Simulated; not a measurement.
**Stack of 1T-NiS2 under 2H-WSSe, shifted by a third of the diagonal in a perpendicular field**

What dipole does a perpendicular field induce in the stack of 1T-NiS2 under 2H-WSSe, shifted by a third of the diagonal, and does the gap follow? A positive field points along +c.

Calculated with an electronic-structure code; plane-wave DFT, PBE-D3(BJ), built-in PAW.

### 1. The starting structure

The cell holds 6 atoms: 3 S, 1 Ni, 1 Se and 1 W. Its edges and angles: a = 3.300 Å, b = 3.300 Å, c = 48.392 Å, α = 90.0°, β = 90.0°, γ = 120.0°. Regions: layer 1: 1T-NiS2, 3 atoms (2 S and 1 Ni); layer 2: 2H-WSSe, 3 atoms (1 Se, 1 W and 1 S). Vacuum lies along c.

As a file:

```cif
data_structure
_symmetry_space_group_name_H-M 'P 1'
_symmetry_Int_Tables_number 1
_cell_length_a 3.3000
_cell_length_b 3.3000
_cell_length_c 48.3922
_cell_angle_alpha 90.000
_cell_angle_beta 90.000
_cell_angle_gamma 120.000
_cell_volume 456.39
loop_
_atom_site_label
_atom_site_type_symbol
_atom_site_fract_x
_atom_site_fract_y
_atom_site_fract_z
_atom_site_occupancy
S1 S 0.66667 0.33333 0.41019 1
Ni2 Ni 0.00000 0.00000 0.43124 1
S3 S 0.33333 0.66667 0.45229 1
Se4 Se 0.66667 0.33333 0.51532 1
W5 W 0.33333 0.66667 0.55480 1
S6 S 0.66667 0.33333 0.58981 1
```

### 2. Relaxing the slab

The starting cell is a guess, so the in-plane lattice and the atoms are relaxed first, with the slab cut off from its images along the normal.

Contents of input.yaml:

```yaml
crystal:
  lattice:
    - [3.3, 0.0, 0.0]
    - [-1.65, 2.8578838325, 0.0]
    - [0.0, 0.0, 48.3922255451]
  atoms:
    - { symbol: S, position: [0.6666666667, 0.3333333333, 0.4101898554] }
    - { symbol: Ni, position: [0.0, 0.0, 0.4312408891] }
    - { symbol: S, position: [0.3333333333, 0.6666666667, 0.4522919227] }
    - { symbol: Se, position: [0.6666666667, 0.3333333333, 0.5153185756] }
    - { symbol: W, position: [0.3333333333, 0.6666666667, 0.5548026025] }
    - { symbol: S, position: [0.6666666667, 0.3333333333, 0.5898101446] }
  periodic: [true, true, false]
kpoints:
  mp_grid: { grid: [12, 12, 1] }
hamiltonian:
  xc: pbe
  dispersion: d3bj
scf:
  occupations: { method: fermi_dirac, width: 0.05 }
  convergence: { dr2_threshold: 1.0e-09 }
relax:
  f_tol: 0.004
  max_steps: 90
  cell: {}
output:
  write_potential: true
  write_density: true
  volumetric_format: npy
```

On the command line:

```bash
$ dft run input.yaml --threads 2 --pin off --max-ram 4096MiB --backend cpu --events-out ev --progress --plain --runs-dir out
```

Numbers of over 12 decimals in the logs are rounded to 6 here.

The program printed:

```text
Warning: relax.cell: scf.convergence.dr2_threshold = 1e-9 eV is looser than the 1.71723299679e-10 eV advised for a relaxation that steers and ends on the stress (1e-10 eV for each atom of the cell: 6, times the square of relax.cell.stress_2d_tol = 0.05 N/m over 18.7 Å (the atoms' height at the walk's start and 5 Å past either face), 2.675e-2 GPa, over a crystal's default 0.05). What an SCF threshold leaves in a stress goes as its square root, and in the free energy as the threshold itself, and one threshold admits the most on a small cell: [figures from the program's tests cut] Set scf.convergence.dr2_threshold to 1.71723299679e-10 eV or tighter. [rest of the remark cut]
Engine: dft, x86_64-unknown-linux-gnu
Pseudopotentials: kind: paw
Pseudopotential: S, paw, valence charge 6, recommended cutoff 420 eV (normal), S.paw
Pseudopotential: Ni, paw, valence charge 18, recommended cutoff 420 eV (normal), Ni.paw
Pseudopotential: Se, paw, valence charge 16, recommended cutoff 420 eV (normal), Se.paw
Pseudopotential: W, paw, valence charge 14, recommended cutoff 420 eV (normal), W.paw
Functional definition: PBE
  parameter kappa = 0.804
  parameter beta = 0.066725
  exchange = pbe_x(kappa = kappa, mu = beta*pi^2/3)
  correlation = pbe_c(beta = beta)
Crystal: 6 atoms, lattice volume = 456.388 Å³
Basis set: ecut = 420 eV, 9101 PW (Γ), exchange–correlation on 48×48×648 points (8 copies of the dense FFT grid, shifted against one another)
Bands: 40, of which v1, the nominal top of the filled ones, is band 33 counted from 1 (32 counted from 0)
Symmetry: 6 space group operations
Space group: P3m1 (ITA 156), of the structure as read, at distance tolerance 7.7e-5 Å
k-points: 19 of 144 (time reversal used)
Non-local potential: S, projectors of the file, l = 0: 2, l = 1: 2, l = 2: 2
Non-local potential: Ni, projectors of the file, l = 0: 3, l = 1: 2, l = 2: 3, l = 3: 1
Non-local potential: Se, projectors of the file, l = 0: 2, l = 1: 2, l = 2: 3, l = 3: 1
Non-local potential: W, projectors of the file, l = 0: 3, l = 1: 2, l = 2: 2, l = 3: 1
PAW form: soft (Blöchl's): semilocal exchange-correlation on the pseudo side does not see the compensation charge
PAW one-centre angular grid: S, 110 points (default); XC on 64 Gauss nodes
PAW one-centre angular grid: Ni, 590 points (default); XC on 64 Gauss nodes
PAW one-centre angular grid: Se, 590 points (default); XC on 64 Gauss nodes
PAW one-centre angular grid: W, 590 points (default); XC on 64 Gauss nodes
Initial density: superposition of atomic densities (neutral atoms: chi_scale 0, normalization atom), corrected by the library's trained network
Initial wavefunctions: pseudopotential atomic-orbital guess
Functional: x = pbe(κ = 0.804, μ = 0.219515), c = pbe(β = 0.066725)
SCF iter   1: F=—  HF=-24403.501677 eV  |F-HF|=—  |Δ(HF+E_count)|=         —  Δρ=3.67e-3  dr2=1.50e-1  ethr=1.77e-3  ⟨swp⟩=18.9  Hψ=5513  notcnv=0
preconditioner: auto → Resta (q_TF=auto, 1.977 Å⁻¹)  ε∞=3.0  [insulator: Δε(μ)=0.585 eV  Ē_g=7.816 eV  σ=0.050 eV  W_gap=0.99  n_scr=30 (ndim 8)  ℏωp=11.0 eV  f_vac=0.746  D(μ)=0.02/eV (n_scr^D=0)  ε∞_Penn≈3.0  vacuum switching on, ρ_ref=4.4e-3 e/Å³]
SCF iter   2: F=—  HF=-24403.534631 eV  |F-HF|=—  |Δ(HF+E_count)|=   3.30e-2  Δρ=9.77e-3  dr2=7.35e-1  ethr=2.28e-4  ⟨swp⟩=4.5  Hψ=1921  notcnv=0  defer=14  recentre
preconditioner: auto → LDOS  [metal: Δε(μ)=0.091 eV  Ē_g=7.994 eV  σ=0.050 eV  W_gap=0.38  n_scr=30 (ndim 8)  ℏωp=11.0 eV  f_vac=0.746  D(μ)=1.24/eV (n_scr^D=10)  β→1.0]
SCF iter   3: F=—  HF=-24403.498940 eV  |F-HF|=—  |Δ(HF+E_count)|=   3.57e-2  Δρ=2.59e-3  dr2=8.68e-2  ethr=2.28e-4  ⟨swp⟩=3.4  Hψ=1394  notcnv=0  defer=17
SCF iter   4: F=—  HF=-24403.496449 eV  |F-HF|=—  |Δ(HF+E_count)|=   2.49e-3  Δρ=1.34e-3  dr2=2.34e-2  ethr=1.32e-4  ⟨swp⟩=2.2  Hψ=1047  notcnv=0  defer=17
SCF iter   5: F=—  HF=-24403.494871 eV  |F-HF|=—  |Δ(HF+E_count)|=   1.58e-3  Δρ=3.15e-4  dr2=7.70e-4  ethr=3.54e-5  ⟨swp⟩=3.1  Hψ=1210  notcnv=0  defer=16
SCF iter   6: F=—  HF=-24403.494894 eV  |F-HF|=—  |Δ(HF+E_count)|=   2.29e-5  Δρ=1.97e-4  dr2=2.32e-4  ethr=1.17e-6  ⟨swp⟩=3.1  Hψ=1526  notcnv=0  defer=16
SCF iter   7: F=—  HF=-24403.494928 eV  |F-HF|=—  |Δ(HF+E_count)|=   3.40e-5  Δρ=7.29e-5  dr2=6.08e-5  ethr=3.51e-7  ⟨swp⟩=3.4  Hψ=1512  notcnv=0  defer=16
SCF iter   8: F=—  HF=-24403.494880 eV  |F-HF|=—  |Δ(HF+E_count)|=   4.77e-5  Δρ=4.85e-5  dr2=1.47e-5  ethr=9.21e-8  ⟨swp⟩=2.9  Hψ=1278  notcnv=0  defer=16
SCF iter   9: F=—  HF=-24403.494886 eV  |F-HF|=—  |Δ(HF+E_count)|=   6.00e-6  Δρ=1.13e-5  dr2=3.01e-6  ethr=2.23e-8  ⟨swp⟩=2.6  Hψ=1140  notcnv=0  defer=16
SCF iter  10: F=—  HF=-24403.494898 eV  |F-HF|=—  |Δ(HF+E_count)|=   1.21e-5  Δρ=5.41e-6  dr2=4.67e-7  ethr=4.57e-9  ⟨swp⟩=2.9  Hψ=1183  notcnv=0  defer=16
SCF iter  11: F=—  HF=-24403.494899 eV  |F-HF|=—  |Δ(HF+E_count)|=   6.06e-7  Δρ=2.30e-6  dr2=2.23e-8  ethr=7.07e-10  ⟨swp⟩=2.6  Hψ=1274  notcnv=0  defer=16
SCF iter  12: F=—  HF=-24403.494899 eV  |F-HF|=—  |Δ(HF+E_count)|=   1.99e-7  Δρ=1.55e-6  dr2=1.24e-8  ethr=3.38e-11  ⟨swp⟩=3.3  Hψ=1570  notcnv=0  defer=16
SCF iter  13: F=-24403.494899 eV  HF=-24403.494899 eV  |F-HF|=4.25e-9  |Δ(HF+E_count)|=   4.71e-8  Δρ=3.85e-7  dr2=4.26e-10  ethr=1.52e-12  ⟨swp⟩=11.4  Hψ=6757  notcnv=0
SCF 1 converged in 13 iterations: F = -24403.494899 eV  dr2 = 4.26e-10
  greatest PAW one-centre occupation: 1.000 electrons in one spin orbital (limit 2), on the Ni atom at site 1 (counted from 0), in its partial waves of l = 1
relax step   1: F+E_penalty+E_count = -24403.49489931 eV  Δ(F+E_penalty+E_count) = +0.000e0 eV  max|allowed force component| = 2.758e0 eV/Å  Δτ_max = 0.0000 Å  P = -1.212 N/m  Ω = 456.388 Å³  fix = [c, alpha, beta]  reactions: c -0.000 N/m  (13 SCF iters, accepted)
Crystal: 6 atoms, lattice volume = 453.222 Å³
Basis set: ecut = 420 eV, 9017 PW (Γ), exchange–correlation on 48×48×648 points (8 copies of the dense FFT grid, shifted against one another)
Initial density: handed on by an earlier stage of this run
Initial wavefunctions: those handed on with the density
iter 1 solved again at ethr=3.45e-4 eV; its pass at ethr=3.10e-3 eV (dr2=2.28e-1 eV) is discarded
SCF iter   1: F=—  HF=-24404.410179 eV  |F-HF|=—  |Δ(HF+E_count)|=         —  Δρ=6.17e-3  dr2=2.35e-1  ethr=3.45e-4  ⟨swp⟩=2.5  Hψ=5361  notcnv=0
preconditioner: auto → LDOS  [insulator: Δε(μ)=0.279 eV  Ē_g=8.150 eV  σ=0.050 eV  W_gap=0.85  n_scr=30 (ndim 8)  ℏωp=11.0 eV  f_vac=0.749  D(μ)=0.19/eV (n_scr^D=4)  ε∞_Penn≈2.8  β→1.0]
[...]
SCF iter  11: F=—  HF=-24404.492605 eV  |F-HF|=—  |Δ(HF+E_count)|=   7.27e-8  Δρ=1.20e-6  dr2=7.86e-9  ethr=5.61e-11  ⟨swp⟩=3.8  Hψ=1743  notcnv=0  defer=19
SCF iter  12: F=—  HF=-24404.492605 eV  |F-HF|=—  |Δ(HF+E_count)|=   4.09e-9  Δρ=5.74e-7  dr2=1.52e-9  ethr=1.19e-11  ⟨swp⟩=3.5  Hψ=1512  notcnv=0  defer=19
SCF iter  13: F=-24404.492605 eV  HF=-24404.492605 eV  |F-HF|=2.49e-9  |Δ(HF+E_count)|=   1.25e-8  Δρ=2.49e-7  dr2=6.60e-10  ethr=1.52e-12  ⟨swp⟩=12.4  Hψ=6052  notcnv=0
SCF 3 converged in 13 iterations: F = -24404.492605 eV  dr2 = 6.60e-10
relax step   3: F+E_penalty+E_count = -24404.49260536 eV  Δ(F+E_penalty+E_count) = -1.238e-1 eV  max|allowed force component| = 1.008e-1 eV/Å  Δτ_max = 0.1929 Å  P = +2.592 N/m  Ω = 438.785 Å³  energy of the carried Pulay correction = +6.733e-4 eV  fix = [c, alpha, beta]  reactions: c +0.000 N/m  (13 SCF iters, accepted)
[...]
relax step   4: F+E_penalty+E_count = -24404.50437656 eV  Δ(F+E_penalty+E_count) = -1.177e-2 eV  max|allowed force component| = 5.352e-2 eV/Å  Δτ_max = 0.0303 Å  P = +0.268 N/m  Ω = 445.850 Å³  energy of the carried Pulay correction = +3.999e-4 eV  fix = [c, alpha, beta]  reactions: c +0.000 N/m  (11 SCF iters, accepted)
[...]
relax step   5: F+E_penalty+E_count = -24404.50447833 eV  Δ(F+E_penalty+E_count) = -1.018e-4 eV  max|allowed force component| = 3.182e-2 eV/Å  Δτ_max = 0.0428 Å  P = -0.109 N/m  Ω = 447.062 Å³  energy of the carried Pulay correction = +3.535e-4 eV  fix = [c, alpha, beta]  reactions: c -0.000 N/m  (12 SCF iters, accepted)
[...]
relax step   6: F+E_penalty+E_count = -24404.50493490 eV  Δ(F+E_penalty+E_count) = -4.566e-4 eV  max|allowed force component| = 1.245e-2 eV/Å  Δτ_max = 0.0236 Å  P = -0.001 N/m  Ω = 446.520 Å³  energy of the carried Pulay correction = +3.742e-4 eV  fix = [c, alpha, beta]  reactions: c -0.000 N/m  (11 SCF iters, accepted)
[...]
relax step   7: F+E_penalty+E_count = -24404.50494007 eV  Δ(F+E_penalty+E_count) = -5.170e-6 eV  max|allowed force component| = 6.600e-3 eV/Å  Δτ_max = 0.0011 Å  P = -0.001 N/m  Ω = 446.510 Å³  energy of the carried Pulay correction = +3.746e-4 eV  fix = [c, alpha, beta]  reactions: c -0.000 N/m  (8 SCF iters, accepted)
[...]
relax step   8: F+E_penalty+E_count = -24404.50494156 eV  Δ(F+E_penalty+E_count) = -1.489e-6 eV  max|allowed force component| = 1.207e-4 eV/Å  Δτ_max = 0.0004 Å  P = -0.000 N/m  Ω = 446.506 Å³  energy of the carried Pulay correction = +3.748e-4 eV  fix = [c, alpha, beta]  reactions: c -0.000 N/m  (7 SCF iters, accepted)
Initial wavefunctions: pseudopotential atomic-orbital guess (no wavefunctions were taken with the density)
iter 1 solved again at ethr=2.01e-7 eV; its pass at ethr=3.10e-3 eV (dr2=1.33e-4 eV) is discarded
SCF iter   1: F=—  HF=-24404.504619 eV  |F-HF|=—  |Δ(HF+E_count)|=         —  Δρ=1.37e-5  dr2=1.21e-7  ethr=2.01e-7  ⟨swp⟩=6.4  Hψ=9253  notcnv=0
SCF iter   2: F=—  HF=-24404.504585 eV  |F-HF|=—  |Δ(HF+E_count)|=   3.43e-5  Δρ=2.53e-5  dr2=2.22e-6  ethr=1.83e-10  ⟨swp⟩=5.0  Hψ=2630  notcnv=0
SCF iter   3: F=—  HF=-24404.504584 eV  |F-HF|=—  |Δ(HF+E_count)|=   5.33e-7  Δρ=2.23e-5  dr2=1.74e-6  ethr=1.83e-10  ⟨swp⟩=3.6  Hψ=1692  notcnv=0
SCF iter   4: F=—  HF=-24404.504584 eV  |F-HF|=—  |Δ(HF+E_count)|=   2.25e-7  Δρ=7.35e-6  dr2=2.06e-7  ethr=1.83e-10  ⟨swp⟩=3.1  Hψ=1543  notcnv=0
SCF iter   5: F=—  HF=-24404.504584 eV  |F-HF|=—  |Δ(HF+E_count)|=   7.38e-8  Δρ=1.67e-6  dr2=2.32e-8  ethr=1.83e-10  ⟨swp⟩=2.2  Hψ=1228  notcnv=0
SCF iter   6: F=—  HF=-24404.504584 eV  |F-HF|=—  |Δ(HF+E_count)|=   1.17e-8  Δρ=5.61e-7  dr2=2.30e-9  ethr=3.52e-11  ⟨swp⟩=2.0  Hψ=1176  notcnv=0
SCF iter   7: F=-24404.504584 eV  HF=-24404.504584 eV  |F-HF|=4.36e-9  |Δ(HF+E_count)|=   6.21e-9  Δρ=1.34e-7  dr2=3.76e-10  ethr=1.52e-12  ⟨swp⟩=14.2  Hψ=7146  notcnv=0
SCF 9 converged in 7 iterations: F = -24404.504584 eV  dr2 = 3.76e-10
  greatest PAW one-centre occupation: 1.000 electrons in one spin orbital (limit 2), on the Ni atom at site 1 (counted from 0), in its partial waves of l = 0
relax step   9: F+E_penalty+E_count = -24404.50458442 eV  Δ(F+E_penalty+E_count) = +3.571e-4 eV  max|allowed force component| = 2.247e-4 eV/Å  Δτ_max = 0.0000 Å  P = -0.000 N/m  Ω = 446.506 Å³  fix = [c, alpha, beta]  reactions: c -0.000 N/m  stress off target by 4.41e-4 N/m on what of the cell is left free  SCF on the basis re-selected at this cell (its energy is not comparable with the rows above)  (7 SCF iters)
basis re-selected at this cell: Δ(F+E_penalty+E_count) = +3.571e-4 eV, ΔP = -0.000 N/m vs the last step (what re-selecting the basis moved, of the pressure what is left beyond the Pulay correction that the steps carried, after the strain that the cell walked since its last selection, with what the two solves' SCF thresholds leave and, on support functions, any second-order correction that the steps lacked; it is no m [...]
SCF converged after 7 iterations
Free energy (F): -24404.504584 eV
Harris-Foulkes:  -24404.504584 eV  (|F-HF|=4.36e-9)
Internal energy: -24404.499994 eV  (E = F + TS)
E sigma→0 (E₀):  -24404.502289 eV
Entropy (-TS):   -0.004591 eV (-0.765 meV/atom)
Fermi energy:    -5.429511 eV
--- Per-component energies (eV) ---
  E_band       = -2030.977723
  E_kinetic    = 1172.481241
  E_local      = -384893.761347  (includes V_loc(G=0)·N_el)
  E_nonlocal   = 120.915617
  E_hartree    = 191358.530345
  E_xc         = -748.455109
  E_vxc        = -710.314532  (∫ρ·V_xc dr)
  E_paw        = -13899.558754  (= ΣΔE_a)
  E_vpaw       = -437.354154  (= ΣTr[D̂ρ^β])
  E_aug_tail   = -0.000121  (compensation charges beyond the density's cutoff)
  E_ewald      = 182487.400107
  E_disp       = -2.051973  (pairwise vdW)
  E_smearing   = -0.004591  (= −TS)
  E_closure    = 0.000000  (closes the sum)
  Σ components = -24404.504584   (vs F -24404.504584, Δ=0.00e0)
--- Forces (eV/Å), atoms counted from 1 ---
  atom   1  S      0.00000000    -0.00000000    -0.00012724
  atom   2  Ni     0.00000000    -0.00000000    -0.00004480
  atom   3  S      0.00000000     0.00000000     0.00022514
  atom   4  Se     0.00000000    -0.00000000     0.00002183
  atom   5  W      0.00000000     0.00000000    -0.00007503
  atom   6  S      0.00000000    -0.00000000     0.00000273
  max |Σ_I F_I| component: 2.62e-6 eV/Å
--- 2D stress c σ (N/m, compression-positive) ---
       -0.000441       0.000000      -0.000000
        0.000000      -0.000441       0.000000
       -0.000000       0.000000      -0.000000
  P = ½ c Tr σ = -0.0004 N/m
--- Band table (eV; the first three rows and the last of 19) ---
  k-point 0: bands = [... 29 lower, -6.3372, -5.6997, -5.6997, -5.4733, -3.8333, -3.8333, -2.8413, -2.8413, ... 3 higher]
  k-point 1: bands = [... 29 lower, -6.2777, -6.0015, -5.7850, -5.5340, -4.2290, -3.9067, -2.9739, -2.8839, ... 3 higher]
  k-point 2: bands = [... 29 lower, -6.5447, -6.1671, -6.0586, -5.9187, -4.9264, -4.0376, -3.2815, -3.0035, ... 3 higher]
  k-point 18: bands = [... 29 lower, -8.0468, -7.2912, -7.2792, -5.7304, -5.0809, -5.0063, -4.0921, -2.6224, ... 3 higher]
  the weakly bound empty levels are not read free of the cell's end (no_gap_told)
--- Relaxed structure (8 steps of the walk, 8 accepted, 1 SCFs on fresh bases) ---
  F+E_penalty+E_count = -24404.50458442 eV   max|allowed force component| = 2.247e-4 eV/Å   (the final SCF, on the basis selected at the relaxed cell)
  cell:  # Å, volume = 446.5063 Å³
    - [3.264079, 0, 0]
    - [-1.632040, 2.826775, 0]
    - [0, 0, 48.3922255451]
  atoms:
    - { symbol: S, position: [0.666667, 0.333333, 0.408185] }
    - { symbol: Ni, position: [-2.2579336861497294e-17, -1.8503717076815944e-17, 0.433169] }
    - { symbol: S, position: [0.333333, 0.666667, 0.457832] }
    - { symbol: Se, position: [0.666667, 0.333333, 0.517541] }
    - { symbol: W, position: [0.333333, 0.666667, 0.552695] }
    - { symbol: S, position: [0.666667, 0.333333, 0.584233] }
```

The job ended after 6.3 min (2 threads of Intel Xeon at 2.50GHz (Skylake/Cascade Lake), shared host; peak memory 0.86 GiB).

This run has no spin polarisation, although Ni can carry a moment.

Step by step:

| step | energy less that of the first step (eV) | largest force component (eV/Å) | volume (Å³) |
| --- | --- | --- | --- |
| 1 | 0.0000 | 2.7578 | 456.39 |
| 2 | -0.8739 | 1.2468 | 453.22 |
| 3 | -0.9977 | 0.1008 | 438.79 |
| 4 | -1.0095 | 0.0535 | 445.85 |
| 5 | -1.0096 | 0.0318 | 447.06 |
| 6 | -1.0100 | 0.0125 | 446.52 |
| 7 | -1.0100 | 0.0066 | 446.51 |
| 8 | -1.0100 | 0.0001 | 446.51 |
| 9* | -1.0097 | 0.0002 | 446.51 |

Relaxation steps marked * repeat the geometry before them on a plane-wave basis chosen anew for their cell, so energy and pressure can jump there.

The run keeps the 6 symmetry operations that it works with, so distortions that break them were not tested.

| cell as run | before | after | change |
| --- | --- | --- | --- |
| a (Å) | 3.300 | 3.264 | -1.1 % |
| b (Å) | 3.300 | 3.264 | -1.1 % |

The atoms that moved most (Å, along periodic axes as changes of fractional coordinates times the final cell, across vacuum about the mean position):

| atom | dx | dy | dz | length |
| --- | --- | --- | --- | --- |
| S6 | 0.000 | 0.000 | -0.270 | 0.270 |
| S3 | 0.000 | 0.000 | 0.268 | 0.268 |
| Se4 | 0.000 | 0.000 | 0.108 | 0.108 |
| W5 | 0.000 | 0.000 | -0.102 | 0.102 |
| S1 | 0.000 | 0.000 | -0.097 | 0.097 |
| Ni2 | 0.000 | 0.000 | 0.093 | 0.093 |

Final coordinates:

```xyz
6
Lattice="3.2641 0.0000 0.0000 -1.6320 2.8268 0.0000 0.0000 0.0000 48.3922" Properties=species:S:1:pos:R:3
S     1.6320    0.9423   19.7530
Ni    0.0000    0.0000   20.9620
S     0.0000    1.8845   22.1555
Se    1.6320    0.9423   25.0450
W     0.0000    1.8845   26.7462
S     1.6320    0.9423   28.2723
```

Numbers from this step:

- energy at zero smearing: -24404.5023 eV

The lattice constant a goes from 3.300 to 3.264 Å.

(Part 1 of 2 ends here.)

[Logs are printed without paths, hosts, clocks, repeated set-up lines and the standing remarks that a program may print on its own settings, such as how far it seeks lower states.]

[Hosts, paths, dates, database ids (printed as entryN), source tags and the programs' standing remarks are cut or masked in the printed files.]

[Maps of the electrostatic potential energy from the program leave out the sawtooth potential of an applied field or a dipole correction, so their vacuum need not be flat; planar profiles and work functions include it.]
